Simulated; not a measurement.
# λ, α²F and ρ(T) of YSiB in the AlB2 type, part 2 of 3

How good a conductor is YSiB in the AlB2 type when only phonons scatter, and how much computing does the answer need?

DFT PBE, scalar-relativistic, plane waves, PAW; PAW set soft_1.

So far. Step 3 (Relaxation): The largest force is now zero by symmetry and the largest stress component 0.019 GPa. Step 4 (Relaxing tightly for phonons): The largest force is now zero by symmetry and the largest stress component 0.0061 GPa, small enough for phonons. The relaxed cell has a = 3.561, c = 4.115 Å (conventional setting).

The structure was built from a prototype and need not be the compound's stable phase.

## (5) Phonons by linear response: q 2×2×2, k 6×6×4

Before any scattering is computed, the phonons show whether the structure is a minimum.

Contents of input.yaml:

```yaml
crystal:
  lattice:
    - [3.561166993, -2.5429e-06, 0.0]
    - [-1.7805812943, 3.0840623545, 0.0]
    - [0.0, 0.0, 4.114995895]
  atoms:
    - { symbol: "Y", position: [0.0, 0.0, 0.0] }
    - { symbol: B, position: [0.3333333333, 0.6666666667, 0.5] }
    - { symbol: Si, position: [0.6666666667, 0.3333333333, 0.5] }
kpoints:
  mp_grid: { grid: [6, 6, 4] }
hamiltonian:
  xc: pbe
  pseudopotentials: { kind: paw, paw: { folder: soft_1 } }
scf:
  occupations: { method: methfessel_paxton, width: 0.2 }
output:
  eigenvalues: true
phonons:
  method: dfpt
  qmesh: [2, 2, 2]
  temperatures: { t_max: 1000, t_step: 50 }
  qpath:
    path:
      - [[0.0, 0.0, 0.0], [0.5, 0.0, 0.0], [0.33333333, 0.33333333, 0.0], [0.0, 0.0, 0.0], [0.0, 0.0, 0.5], [0.5, 0.0, 0.5], [0.33333333, 0.33333333, 0.5], [0.0, 0.0, 0.5]]
      - [[0.5, 0.0, 0.5], [0.5, 0.0, 0.0]]
      - [[0.33333333, 0.33333333, 0.5], [0.33333333, 0.33333333, 0.0]]
    npoints: 10
```

Started as:

```console
> dft run input.yaml --threads 4 --pin off --max-ram 12288MiB --backend cpu --events-out ev --progress --plain --runs-dir out
```

Numbers of over 12 decimals in the logs are rounded to 6 here.

The program printed:

```text
Warning: phonons: the dynamical matrix that this run interpolates holds no multipole term above the dipole-dipole one, and a site of this crystal is no centre of inversion, so its interpolated transverse optical and acoustic branches and sound speeds can stay off near Gamma, and the density of states and the thermodynamics with them. What a run solves at a wave vector of phonons.qpoints, Gamma apart, where the deck admits one, is free of this, and under fd what a larger phonons.supercell samples
[...]
Crystal: 3 atoms, lattice volume = 45.194 Å³
Basis set: ecut = 420 eV, 859 PW (Γ), exchange–correlation on 48×48×60 points (8 copies of the dense FFT grid, shifted against one another)
Bands: 13, of which v1, the nominal top of the filled ones, is band 9 counted from 1 (8 counted from 0)
Symmetry: 12 space group operations
k-points: 21 of 144 (time reversal used)
[...]
SCF iter   1: F=—  HF=-4642.701249 eV  |F-HF|=—  |Δ(HF+E_count)|=         —  Δρ=4.10e-2  dr2=1.06e0  ethr=3.10e-3  ⟨swp⟩=5.0  Hψ=1622  notcnv=0
[...]
SCF iter   9: F=-4642.398728 eV  HF=-4642.398728 eV  |F-HF|=1.82e-12  |Δ(HF+E_count)|=  7.37e-11  S|Δr|=    0.00e0  Δρ=7.80e-8  dr2=2.14e-12  ethr=1.00e-12  ⟨swp⟩=5.8  Hψ=1128  notcnv=0
SCF 1 converged in 9 iterations: F = -4642.398728 eV  dr2 = 2.14e-12
[...]
SCF iter   1: F=—  HF=-4642.398733 eV  |F-HF|=—  |Δ(HF+E_count)|=         —  Δρ=3.53e-7  dr2=5.57e-11  ethr=9.25e-8  ⟨swp⟩=3.1  Hψ=2430  notcnv=0
eigensolver tolerance schedule: the retry pair's looser diagonalisation over-reported the residual by 298578.08 of it (diagonalisation noise at an unbounded share of the residual, at the tolerance the schedule requests for it); recorded, not acted on — ethr = c·dr2/N_el stays at c = 1.0e-1
[...]
SCF iter   2: F=—  HF=-4642.398728 eV  |F-HF|=—  |Δ(HF+E_count)|=   5.28e-6  S|Δr|=    0.00e0  Δρ=3.26e-7  dr2=9.51e-11  ethr=1.00e-12  ⟨swp⟩=3.5  Hψ=572  notcnv=0
[...]
SCF iter   4: F=-4642.398728 eV  HF=-4642.398728 eV  |F-HF|=3.64e-12  |Δ(HF+E_count)|=  3.64e-12  S|Δr|=    0.00e0  Δρ=9.53e-8  dr2=4.89e-12  ethr=1.00e-12  ⟨swp⟩=2.4  Hψ=542  notcnv=0
SCF 2 converged in 4 iterations: F = -4642.398728 eV  dr2 = 4.89e-12
phonons: the bands overlap, so this run is a metal and interpolates without the dipole-dipole term. If the crystal is really an insulator or semiconductor, its LO-TO splitting is missing
NSCF: frozen V_eff on 21 k-points
[...]
DFPT response loops at q = (0, 0, 0) (fractional): preconditioner auto → Kerker (q_TF=auto, 2.340 Å⁻¹) (partly filled bands, converged f_vac=0.000); β = 1.00, the filter's whole step (`scf.mixing.beta` (0.50) is not read by the response loops under this deck's `scf.mixing.preconditioner`; to damp them name `kerker` or `kerker_dos`, under which they read `scf.mixing.beta`, and type it under 1.00, their step now; both keys bind the ground state too); Broyden in place of MSR1
[...]
SCF converged after 9 iterations
Stability not checked: this state was not tested for a lower state beside it, because cold or Methfessel-Paxton smearing, or corrected tetrahedra, fill the levels in a way that the test cannot read (fill_not_monotonic; see scf.lower_state_search)
Free energy (F): -4642.398728 eV
[...]
Internal energy: -4642.400019 eV  (E = F + TS)
E sigma→0 (E₀):  -4642.399051 eV
Entropy (-TS):   0.001291 eV (0.430 meV/atom)
Fermi energy:    11.998332 eV
[...]
--- Band table (eV; the first three rows and the last of 21) ---
  k-point 0: bands = [... 5 lower, 9.3506, 9.8251, 9.8251, 10.4046, 14.3960, 14.8643, 14.8643, 15.7372]
  k-point 1: bands = [... 5 lower, 7.3329, 10.1027, 10.1027, 12.4213, 13.4030, 13.4030, 14.7554, 14.7999]
  k-point 2: bands = [... 5 lower, 6.0634, 10.4619, 10.4619, 12.8044, 12.8044, 13.7391, 13.7391, 14.0671]
  k-point 20: bands = [... 5 lower, 3.8191, 7.0890, 9.7618, 10.0340, 15.1208, 16.4038, 17.0746, 17.1574]
--- Phonons (Γ-DFPT): 6 representative perturbations + reference (Σ response iterations 18) ---
  ASR residual: 7.046e-5 → 0.000e0 eV/Å²; symmetrization residual: 5.552e-7 eV/Å²
  ASR residual per site (eV/Å²): 7.05e-5 3.29e-5 5.62e-5
  Γ frequencies (cm⁻¹): 0.00 0.00 0.00 157.89 270.88 270.88 301.84 657.10 657.10
--- Phonons (arbitrary-q DFPT): 4 irreducible q on the 2×2×2 mesh ---
  q = [0.0000, 0.0000, 0.0000] (star 1, of the zone-centre solve; hermiticity 6.90e-8, symmetrization 5.47e-9): 0.00 0.00 0.00 157.89 270.88 270.88 301.84 657.10 657.10
  q = [0.0000, 0.0000, -0.5000] (star 1, 6 solved perturbations in 243 linear systems a pass and spin channel, the states on 60 of 144 k-point pairs; hermiticity 5.11e-8, symmetrization 2.55e-8): 154.16 154.16 175.91 222.75 222.75 280.36 295.74 682.34 682.34
[...]
sum rule: each row above includes the acoustic sum rule's correction from the zone centre's row sums; it moved no ω² by more than (0.91 cm⁻¹)²
  mesh force constants: q→R imaginary residual 1.23e-17; ASR residual 7.046e-5 → 0.000e0 eV/Å²; symmetrization residual 1.599e-14 eV/Å²
  interpolated dispersion: 93 rows × 9 modes
  density of states and harmonic sums: on the 20×20×16 q-mesh, interpolated from the force constants of a 2×2×2 supercell (no non-analytic term)
  largest difference from the sums on the solved wave vectors: F 6.01e-2 eV, S 9.24e-5 and C_V 3.23e-5 eV/K
  zero-point energy: 0.186839 eV/cell   skipped modes (ω ≤ 0): 3   left out of the sums: 5.21e-5 of the cell's modes: C_V's classical limit lies that fraction below 3 k_B per atom; for a crystal, a wire or a layer, F and S can be off by more, and a phonons.interpolated_qmesh denser along its periods is the remedy for the sampling
```

Run time: 14 s. Hardware: 4 threads of AMD EPYC 9B14 (Zen 4), shared host; peak memory 0.54 GiB; 50 s of CPU time.

Numbers from this step:

- zero point energy: 0.1868 eV/cell
- share of imaginary modes in the plain interpolation between solved wavevectors: 0
- highest frequency, solved or plainly interpolated: 682.3 cm⁻¹
- Debye temperature (second moment): 706 K

Solved on the 2×2×2 mesh alone; all other wavevectors are interpolated. The phonon branches at the labelled points (cm⁻¹):

```csv
point,branch 1,branch 2,branch 3,branch 4,branch 5,branch 6,branch 7,branch 8,branch 9
Γ,0,0,0,158,271,271,302,657,657
halfway,117,120,168,220,273,294,348,640,648
M,144,174,201,266,285,290,444,620,629
halfway,160,179,196,266,289,318,434,609,637
K,179,186,187,266,293,350,422,599,641
halfway,134,136,174,232,285,292,363,635,644
Γ,0,0,0,158,271,271,302,657,657
halfway,96,96,121,229,253,253,299,670,670
A,154,154,176,223,223,280,296,682,682
halfway,163,166,167,253,300,320,332,656,664
L,167,172,177,285,310,350,441,607,642
halfway,159,167,184,318,322,346,432,601,639
H,155,165,188,329,342,365,416,594,635
halfway,162,163,171,274,305,325,348,647,659
A,154,154,176,223,223,280,296,682,682
jump to L,167,172,177,285,310,350,441,607,642
halfway,161,166,189,288,295,314,443,618,631
M,144,174,201,266,285,290,444,620,629
jump to H,155,165,188,329,342,365,416,594,635
halfway,170,172,183,301,318,358,419,597,638
K,179,186,187,266,293,350,422,599,641
```

The phonon branches as a text plot (rows in cm⁻¹):

```
    668 |**                ************           ****
    640 | ******************          ************    ***********
    611 |     *********                 *****  **     ******   **
    583 |                                    **             ***
    554 |
    526 |
    498 |
    469 |
    441 |      ****                     ****          ******
    412 |     *    ****                     *****           *****
    384 |    *         *               *         *
    355 |   *      ***  *             * ********      *     *****
    327 |         *   *  *            **   ********    **   ***
    299 |**********************************      *********** ****
    270 |**************  ****** *** * ***         ** *    **   **
    242 |    *         **      **  ***             ***
    213 |   *  ***       *       **                  *     *
    185 | ** ************ **  *  ***   ***********  *************
    156 |*  * *****   ** *  **  *******************************
    128 |  ****         ***    **
    100 | *              ***   *
     71 |  *               *  *
     43 |**
     14 |*                  **
         Γ      M   K       Γ     A      L   H       A|L  M|H   K
```

Lowest modes at the softest wavevector of the mesh. Modes at q = (0.500, 0.000, 0.000), with each element's share of the kinetic energy:

| mode | frequency (cm⁻¹) | Y % | B % | Si % |
| --- | --- | --- | --- | --- |
| 1 | 144.5 | 92 | 2 | 6 |
| 2 | 173.5 | 91 | 1 | 7 |
| 3 | 200.8 | 99 | 0 | 1 |
| 4 | 266.2 | 9 | 9 | 82 |
| 5 | 285.2 | 0 | 90 | 10 |
| 6 | 290.2 | 8 | 20 | 72 |

Displacements in mode 1 (144.5 cm⁻¹), the largest set to 1, in the home cell:
```
Y1  -0.58  1.00  0.00
B2   0.22 -0.38  0.00
Si3  0.26 -0.45  0.00
```

Displacements in mode 6 (290.2 cm⁻¹), the largest set to 1, in the home cell:
```
Y1   0.11 -0.18  0.00
B2   0.50 -0.86  0.00
Si3  0.58 -1.00  0.00
```

Among the solved wavevectors the lowest mode, translations apart, is 144 cm⁻¹, so these are real on this k mesh.

## (6) Electron–phonon run: q 2×2×2, k 6×6×4, scattering 8×8×8

The cheapest meshes give a first estimate and the cost of a run.

Edit input.yaml of step 5 so:

```diff
@@ -28 +28,6 @@
     npoints: 10
+  electrical_resistivity:
+    mesh: [8, 8, 8]
+    temperatures: [20.0, 50.0, 77.0, 100.0, 150.0, 200.0, 300.0, 400.0, 600.0, 800.0]
+  superconductivity: { mesh: [8, 8, 8], eliashberg_equations: false }
+  electron_occupations: "off"
```

The program printed:

```text
[...]
Crystal: 3 atoms, lattice volume = 45.194 Å³
Basis set: ecut = 420 eV, 859 PW (Γ), exchange–correlation on 48×48×60 points (8 copies of the dense FFT grid, shifted against one another)
Bands: 13, of which v1, the nominal top of the filled ones, is band 9 counted from 1 (8 counted from 0)
Symmetry: 12 space group operations
k-points: 21 of 144 (time reversal used)
[...]
SCF iter   1: F=—  HF=-4642.701249 eV  |F-HF|=—  |Δ(HF+E_count)|=         —  Δρ=4.10e-2  dr2=1.06e0  ethr=3.10e-3  ⟨swp⟩=5.0  Hψ=1622  notcnv=0
[...]
SCF iter   9: F=-4642.398728 eV  HF=-4642.398728 eV  |F-HF|=1.82e-12  |Δ(HF+E_count)|=  7.37e-11  S|Δr|=    0.00e0  Δρ=7.80e-8  dr2=2.14e-12  ethr=1.00e-12  ⟨swp⟩=5.8  Hψ=1128  notcnv=0
SCF 1 converged in 9 iterations: F = -4642.398728 eV  dr2 = 2.14e-12
[...]
SCF iter   4: F=-4642.398728 eV  HF=-4642.398728 eV  |F-HF|=3.64e-12  |Δ(HF+E_count)|=  3.64e-12  S|Δr|=    0.00e0  Δρ=9.53e-8  dr2=4.89e-12  ethr=1.00e-12  ⟨swp⟩=2.4  Hψ=542  notcnv=0
SCF 2 converged in 4 iterations: F = -4642.398728 eV  dr2 = 4.89e-12
[...]
SCF iter   1: F=—  HF=-4642.701249 eV  |F-HF|=—  |Δ(HF+E_count)|=         —  Δρ=4.10e-2  dr2=1.06e0  ethr=3.10e-3  ⟨swp⟩=5.0  Hψ=1622  notcnv=0
[...]
SCF iter   9: F=-4642.398728 eV  HF=-4642.398728 eV  |F-HF|=9.09e-13  |Δ(HF+E_count)|=  6.00e-11  S|Δr|=    0.00e0  Δρ=7.80e-8  dr2=2.16e-12  ethr=1.00e-12  ⟨swp⟩=3.0  Hψ=665  notcnv=0
SCF 3 converged in 9 iterations: F = -4642.398728 eV  dr2 = 2.16e-12
[...]
SCF converged after 9 iterations
[...]
Free energy (F): -4642.398728 eV
[...]
Internal energy: -4642.400019 eV  (E = F + TS)
E sigma→0 (E₀):  -4642.399051 eV
Entropy (-TS):   0.001291 eV (0.430 meV/atom)
Fermi energy:    11.998332 eV
[...]
--- Band table (eV; the first three rows and the last of 21) ---
  k-point 0: bands = [... 5 lower, 9.3506, 9.8251, 9.8251, 10.4046, 14.3960, 14.8643, 14.8643, 15.7372]
  k-point 1: bands = [... 5 lower, 7.3329, 10.1027, 10.1027, 12.4213, 13.4030, 13.4030, 14.7554, 14.7999]
  k-point 2: bands = [... 5 lower, 6.0634, 10.4619, 10.4619, 12.8044, 12.8044, 13.7391, 13.7391, 14.0671]
  k-point 20: bands = [... 5 lower, 3.8191, 7.0890, 9.7618, 10.0340, 15.1208, 16.4038, 17.0746, 17.1574]
[...]
ASR residual: 7.296e-5 → 0.000e0 eV/Å²; symmetrization residual: 2.789e-7 eV/Å²
  ASR residual per site (eV/Å²): 7.30e-5 3.44e-5 5.68e-5
  Γ frequencies (cm⁻¹): 0.00 0.00 0.00 157.89 270.88 270.88 301.84 657.10 657.10
--- Phonons (arbitrary-q DFPT): 4 irreducible q on the 2×2×2 mesh ---
[...]
interpolated dispersion: 93 rows × 9 modes
[...]
--- Electrical resistivity: potentials and phonons of a 2×2×2 supercell ---
  scattering by harmonic phonons alone, with no dipole-dipole term; scattering by other electrons, impurities, surfaces and spin disorder is left out, and so is spin–orbit coupling
  the resistivity is that of a variational response, whose dependence on the energy is improved iteratively
  at the Fermi level of each mesh (of a tensor a third of its trace):
           mesh   spin    states/(eV spin)  plasma energy (eV)         λ      λ_tr    ħω_log (meV)
          8×8×8                     0.2085              3.4443    0.1832    0.1842          31.062
          4×4×4                     0.3137              2.7607    0.2050    0.2635          33.118
  resistivity on the deck's mesh, µΩ·cm:
     T (K)       trace/3  mesh converged            xx            yy            zz    lowest order   relaxation time
     20.00     9.3125e-4              no     7.4614e-4     7.4614e-4     1.3015e-3       2.7853e-3         1.1238e-3
     50.00     2.1387e-1              no     1.8235e-1     1.8235e-1     2.7690e-1       3.4107e-1         2.1770e-1
     77.00      1.0857e0              no     9.1442e-1     9.1442e-1      1.4283e0        1.4004e0          1.0950e0
    100.00      2.2849e0              no      1.9030e0      1.9030e0      3.0486e0        2.7002e0          2.3013e0
    150.00      5.6019e0              no      4.6046e0      4.6046e0      7.5964e0        6.1164e0          5.6493e0
    200.00      9.3044e0              no      7.6372e0      7.6372e0      1.2639e1        9.8886e0          9.3830e0
    300.00      1.7019e1              no      1.4053e1      1.4053e1      2.2953e1        1.7798e1          1.7130e1
    400.00      2.4762e1              no      2.0539e1      2.0539e1      3.3209e1        2.5900e1          2.4872e1
    600.00      4.0073e1              no      3.3251e1      3.3251e1      5.3718e1        4.2637e1          4.0110e1
    800.00      5.5154e1              no      4.5520e1      4.5520e1      7.4420e1        6.0224e1          5.5053e1
  mean free path at 20 K (of a tensor a third of its trace): 495679 nm by what each carries, 341630 by the Fermi surface alone
  Hall coefficient in a weak field at 20 K (a third of the trace): 4.782e-10 m³/C (how far it moves between the two finest meshes is not known); by each state's relaxation time: -3.625e-10 m³/C; by a constant relaxation time: -1.247e-9 m³/C
[...]
the resistivity times a path that all electrons share, by the Fermi surface of the deck's mesh alone (a third of the trace): 3.051e-15 Ω·m²
  not converged in the mesh (λ; λ_tr; the resistivity at 20 K by 49.58 %; the resistivity at 50 K by 103.67 %; the resistivity at 77 K by 118.69 %; the resistivity at 100 K by 123.88 %; the resistivity at 150 K by 126.74 %; the resistivity at 200 K by 125.28 %; the resistivity at 300 K by 120.48 %; the resistivity at 400 K by 115.37 %; the resistivity at 600 K by 102.50 %; the resistivity at 800 K by 88.50 %): betwee [...]
  vibrations of 8 cells: unjudged by the run; compare a larger repeat
  the changes of the potential over all sites missed a rigid shift's by 0.00 % (the site terms' by 0.01 %)
  between the force constants' wavevectors the phonons are obtained by Fourier interpolation alone: phonons.electron_occupations is off
--- Superconductivity: potentials and phonons of a 2×2×2 supercell ---
  pairing by harmonic phonons, in the closed forms alone; spin fluctuations are left out, and so is spin–orbit coupling
           mesh         λ    ħω_log (meV)  μ* declared at (meV)
          8×8×8    0.1832          31.062               40.238
          4×4×4    0.2050          33.118               44.096
  λ by the species' shares of the modes' patterns: Y 0.0700, B 0.0649, Si 0.0483
  transition temperature on the deck's mesh (K), isotropic and anisotropic, restricted to the Fermi surface (FSR) and over the full bandwidth (FBW), and the last with the density of states resolved in a narrower window:
        μ*   McMillan   Allen–Dynes      iso. FSR      iso. FBW    aniso. FSR    aniso. FBW  narrow window
      0.08      0.001         0.001             -             -             -             -              -
      0.10      0.000         0.000             -             -             -             -              -
      0.12      0.000         0.000             -             -             -             -              -
      0.13      0.000         0.000             -             -             -             -              -
      0.14      0.000         0.000             -             -             -             -              -
      0.16      0.000         0.000             -             -             -             -              -
      0.20          -             -             -             -             -             -              -
  not judged without the Eliashberg equations: between neighbouring meshes, the two finest first, λ moves by 11.89 %
  vibrations of 8 cells: unjudged by the run; compare a larger repeat
[...]
```

Elapsed: 25 s, on 4 threads; peak memory 0.78 GiB; 89 s of CPU time.

Numbers from this step:

```yaml
resistivity_at_300_k: 17.02 μΩ cm, mean of the axes
coupling_constant_lambda: 0.1832
density_of_states_at_the_fermi_level: 0.2085 states/eV a spin and cell
log_mean_phonon_energy_omega_log: 31.06 meV
transport_coupling_constant_lambda_tr: 0.18, 0.18, 0.1928 (xx, yy, zz)
drude_plasma_energy: 3.665, 3.665, 2.953 eV (xx, yy, zz)
resistivity_times_mean_free_path: 28.12, 28.12, 35.29 × 10⁻¹⁶ Ω m² (xx, yy, zz)
second_moment_phonon_energy_omega: 40.24 meV
```

Resistivity, by row:

```
T (K)  ρ_xx (μΩ cm)     ρ_yy      ρ_zz  ρ by Ziman's lowest order, mean  ρ by relaxation times, mean  within 2 % of the coarser mesh
   20       7.46e-4  7.46e-4  0.001301                         0.002785                     0.001124                              no
   50        0.1823   0.1823    0.2769                           0.3411                       0.2177                              no
   77        0.9144   0.9144     1.428                              1.4                        1.095                              no
  100         1.903    1.903     3.049                              2.7                        2.301                              no
  150         4.605    4.605     7.596                            6.116                        5.649                              no
  200         7.637    7.637     12.64                            9.889                        9.383                              no
  300         14.05    14.05     22.95                             17.8                        17.13                              no
  400         20.54    20.54     33.21                             25.9                        24.87                              no
  600         33.25    33.25     53.72                            42.64                        40.11                              no
  800         45.52    45.52     74.42                            60.22                        55.05                              no
```

By its own test the run is not converged in the mesh. λ = 0.183 and 17.0 μΩ cm at 300 K. The run's own test puts 120 % between its two finest meshes on the component of the resistivity at 300 K that moves most, so it is not converged. By the run's own test λ moves by 12 % between its two finest scattering meshes.

(Part 2 of 3 ends here.)

[Logs are printed without paths, hosts, clocks, repeated set-up lines and the standing remarks that a program may print on its own settings, such as how far it seeks lower states.]

[Hosts, paths, dates, database ids (printed as entryN), source tags and the programs' standing remarks are cut or masked in the printed files.]
